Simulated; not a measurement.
# InAs monolayer: modes against biaxial strain in the plane of the sheet, part 3 of 3

Aim: how do the optical modes of InAs monolayer shift and split under this strain?

DFT PBE, scalar-relativistic, plane waves, PAW; PAW set soft_1.

So far, highest optical mode at the zone centre (no LO-TO term) (cm⁻¹): step 4 (zone-centre response at rest) 222; step 6 (occupations Gaussian, smearing width 0.02 eV, strain 4 %) 192.

**7. A member of the series: biaxial strain of -3 % in the plane of the sheet**

The cell takes a biaxial strain of -3 % in the plane of the sheet. The cell is held, and the atoms relax in it.

Contents of input.yaml:

```yaml
crystal:
  lattice:
    - [4.2300269927, 0.0, 0.0]
    - [-2.1150134963, 3.6633108343, 0.0]
    - [0.0, 0.0, 25.0]
  atoms:
    - { symbol: In, position: [0.3333333333, 0.6666666667, 0.4142828728] }
    - { symbol: As, position: [0.6666666667, 0.3333333333, 0.3857171272] }
  periodic: [true, true, false]
kpoints:
  mp_grid: { grid: [9, 9, 1] }
hamiltonian:
  xc: pbe
  pseudopotentials: { kind: paw, paw: { folder: soft_1 } }
scf:
  occupations: { method: gaussian, width: 0.02 }
output:
  forces: true
  stress: true
  eigenvalues: true
relax:
  adjacent_minimum: "off"
  f_tol: 0.001
  max_steps: 60
```

The run is started by

```bash
$ dft run input.yaml --threads 8 --pin off --max-ram 16384MiB --backend cpu --events-out ev --progress --plain --runs-dir out
```

Numbers of over 12 decimals in the logs are rounded to 6 here.

What it wrote:

```text
[...]
Crystal: 2 atoms, lattice volume = 387.398 Å³
Basis set: ecut = 420 eV, 7553 PW (Γ), exchange–correlation on 60×60×360 points (8 copies of the dense FFT grid, shifted against one another)
Bands: 18, of which v1, the nominal top of the filled ones, is band 14 counted from 1 (13 counted from 0)
Symmetry: 6 space group operations
[...]
--- Relaxed structure (4 steps of the walk, 4 accepted, 0 SCFs on fresh bases) ---
  F+E_penalty+E_count = -10453.68950350 eV   max|allowed force component| = 8.283e-4 eV/Å
  cell:  # Å, volume = 387.3976 Å³
    - [4.230027, -2.8867592274550098e-11, 0.0]
    - [-2.115013, 3.663311, 0.0]
    - [0.0, 0.0, 25.0]
  atoms:
    - { symbol: In, position: [0.333333, 0.666667, 0.414950] }
    - { symbol: As, position: [0.666667, 0.333333, 0.385050] }
[key lines of the parts left out:]
SCF converged after 4 iterations
Free energy (F): -10453.689503 eV
Fermi energy:    -4.174847 eV
P = ½ c Tr σ = 1.7375 N/m
```

The job ended after 3.5 s (8 threads of INTEL XEON PLATINUM 8581C at 2.30GHz (Emerald Rapids), shared host; peak memory 0.9 GiB; 23 s of CPU time).

Step by step:

```csv
step,energy less that of the first step (eV),largest force component (eV/Å)
1,0.0000,0.0950
2,-0.0016,0.0150
3,-0.0016,0.0008
4,-0.0016,0.0008
```

The run keeps the 6 symmetry operations that it works with, so distortions that break them were not tested.

The atoms that moved most (Å):

```csv
atom,dx,dy,dz,length
In1,0.000,0.000,0.017,0.017
As2,0.000,0.000,-0.017,0.017
```

The relaxed structure:

```cif
data_structure
_symmetry_space_group_name_H-M 'P 1'
_symmetry_Int_Tables_number 1
_cell_length_a 4.2300
_cell_length_b 4.2300
_cell_length_c 25.0000
_cell_angle_alpha 90.000
_cell_angle_beta 90.000
_cell_angle_gamma 120.000
_cell_volume 387.40
loop_
_atom_site_label
_atom_site_type_symbol
_atom_site_fract_x
_atom_site_fract_y
_atom_site_fract_z
_atom_site_occupancy
In1 In 0.33333 0.66667 0.41495 1
As2 As 0.66667 0.33333 0.38505 1
```

Numbers from this step:

```yaml
gap_on_the_k_mesh: 1.098 eV
area_per_atom: 7.748 Å²
```

The largest force component left is 0.83 meV/Å.

**8. Modes of this member: biaxial strain of -3 % in the plane of the sheet**

The zone-centre modes follow for biaxial strain of -3 % in the plane of the sheet.

input.yaml, the sections that differ from step 7:

```yaml
crystal:
  lattice:
    - [4.2300269927, 0.0, 0.0]
    - [-2.1150134963, 3.6633108344, 0.0]
    - [0.0, 0.0, 25.0]
  atoms:
    - { symbol: In, position: [0.3333333333, 0.6666666667, 0.4149504579] }
    - { symbol: As, position: [0.6666666667, 0.3333333333, 0.3850495421] }
  periodic: [true, true, false]
scf:
  occupations: { method: fixed }
output:
  eigenvalues: true
phonons:
  method: dfpt
# kpoints, hamiltonian: as in step 7
# relax: removed
```

What it wrote:

```text
[...]
Crystal: 2 atoms, lattice volume = 387.398 Å³
Basis set: ecut = 420 eV, 7553 PW (Γ), exchange–correlation on 60×60×360 points (8 copies of the dense FFT grid, shifted against one another)
Bands: 18, of which v1, the nominal top of the filled ones, is band 14 counted from 1 (13 counted from 0)
Symmetry: 6 space group operations
k-points: 25 of 81 (irreducible under 2 space group operations, time reversal used)
[...]
k-point 2: bands = [... 10 lower, -15.0673, -8.0543, -6.2179, -5.3796, -2.5497, -1.5111 (-1.5111°), -0.0907, 0.3997]
  k-point 24: bands = [... 10 lower, -14.4342, -9.3843, -6.7683, -5.6392, -2.7468, -0.0591 (-0.0592°), 0.0889, 0.9971]
  ° read free of the cell's end (the report's vacuum.weakly_bound_levels)
[...]
ASR residual: 2.206e-4 → 0.000e0 eV/Å²; symmetrization residual: 8.460e-5 eV/Å²
  ASR residual per site (eV/Å²): 8.25e-5 2.21e-4
  Γ frequencies (cm⁻¹): 0.00 0.00 0.00 132.56 240.35 240.35
[...]
[key lines of the parts left out:]
SCF converged after 11 iterations
Free energy (F): -10453.689503 eV
Fermi energy:    -4.724078 eV
```

The job ended after 10 s (8 threads; peak memory 1.4 GiB).

This step gave:

| Property | Result |
| --- | --- |
| sum-rule residual before enforcement | 2.21e-4 eV/Å² |
| highest optical mode at the zone centre (no LO-TO term) | 240.3 cm⁻¹ |
| lowest optical zone-centre mode | 132.6 cm⁻¹ |

Without the LO-TO term. Patterns of degenerate modes are one choice out of their space. The modes at Γ (shares of kinetic energy by element, %):

```csv
mode,frequency (cm⁻¹),symmetry,In %,As %
1,0.0,acoustic,61,39
2,0.0,acoustic,61,39
3,0.0,acoustic,61,39
4,132.6,A1,39,61
5,240.3,E,39,61
6,240.3,E,39,61
```

The lowest optical mode is real, 133 cm⁻¹, and the highest lies at 240.3 cm⁻¹.

For the highest optical mode at the zone centre (no LO-TO term), step 4 gave 222 cm⁻¹; this run, with strain -3 %, gives 240 cm⁻¹ (+8 %).

**9. The series together**

The members are set side by side, also those not shown above.

Energies are extrapolated to zero smearing, and E0 is that at rest; members with a gap under 0.05 eV are left out; the cell is clamped and the atoms are relaxed. State of the crystal along the series:

```csv
strain (%),E - E0 (meV/atom),gap on mesh (eV)
-3,25.47,1.098
-2,11.17,1.005
-1,2.757,0.9034
0,0,0.7909
1,2.626,0.5985
2,10.31,0.4218
3,22.7,0.2614
4,39.41,0.1215
```

Optical modes are counted from below at rest and tracked from member to member by their patterns, and modes that stay within 0.3 cm⁻¹ of each other stand once; labels, where given, are those at rest; members with a gap under 0.05 eV are left out; the cell is clamped and the atoms are relaxed. Optical modes along the series:

```csv
strain (%),optical mode 1 A1 (cm⁻¹),optical mode 2 E (cm⁻¹)
-3,132.6,240.3
-2,127.8,235
-1,123.6,229.1
0,120,222.5
1,117,215.4
2,114.5,208
3,112.5,200.3
4,111,192.4
```

Value and slope at zero strain of a cubic (a lower polynomial where under five rows exist) through the rows within 2 % of rest. Slopes at rest:

```csv
mode,frequency (cm⁻¹),shift per percent of strain (cm⁻¹)
optical mode 1 A1,120,-3.3
optical mode 2 E,222.5,-6.84
```

**10. Results**

```
members                                                          : 8
highest optical mode at the zone centre (no LO-TO term), at rest : 222.5 cm⁻¹
optical mode 1 A1, shift per percent                             : -3.30 cm⁻¹
optical mode 2 E, shift per percent                              : -6.84 cm⁻¹
```

What this shows: The fastest shift in the table of slopes is -6.8 cm⁻¹ for each percent (optical mode 2 E). The gap on the mesh falls to 0.12 eV within the series. At strain (%) 5 the gap on the mesh is under 0.05 eV, where mesh and smearing no longer suit, so this member is left out. These are harmonic frequencies at zero temperature: anharmonic shifts, linewidths and thermal expansion are left out. The starting cell was built on a prototype and not taken from a measurement. Only the zone centre was solved, so an instability at another wavevector cannot show here. In a sheet the LO-TO splitting vanishes at the zone centre, so no such term is missing here.

[Logs are printed without paths, hosts, clocks, repeated set-up lines and the standing remarks that a program may print on its own settings, such as how far it seeks lower states.]

[Hosts, paths, dates, database ids (printed as entryN), source tags and the programs' standing remarks are cut or masked in the printed files.]
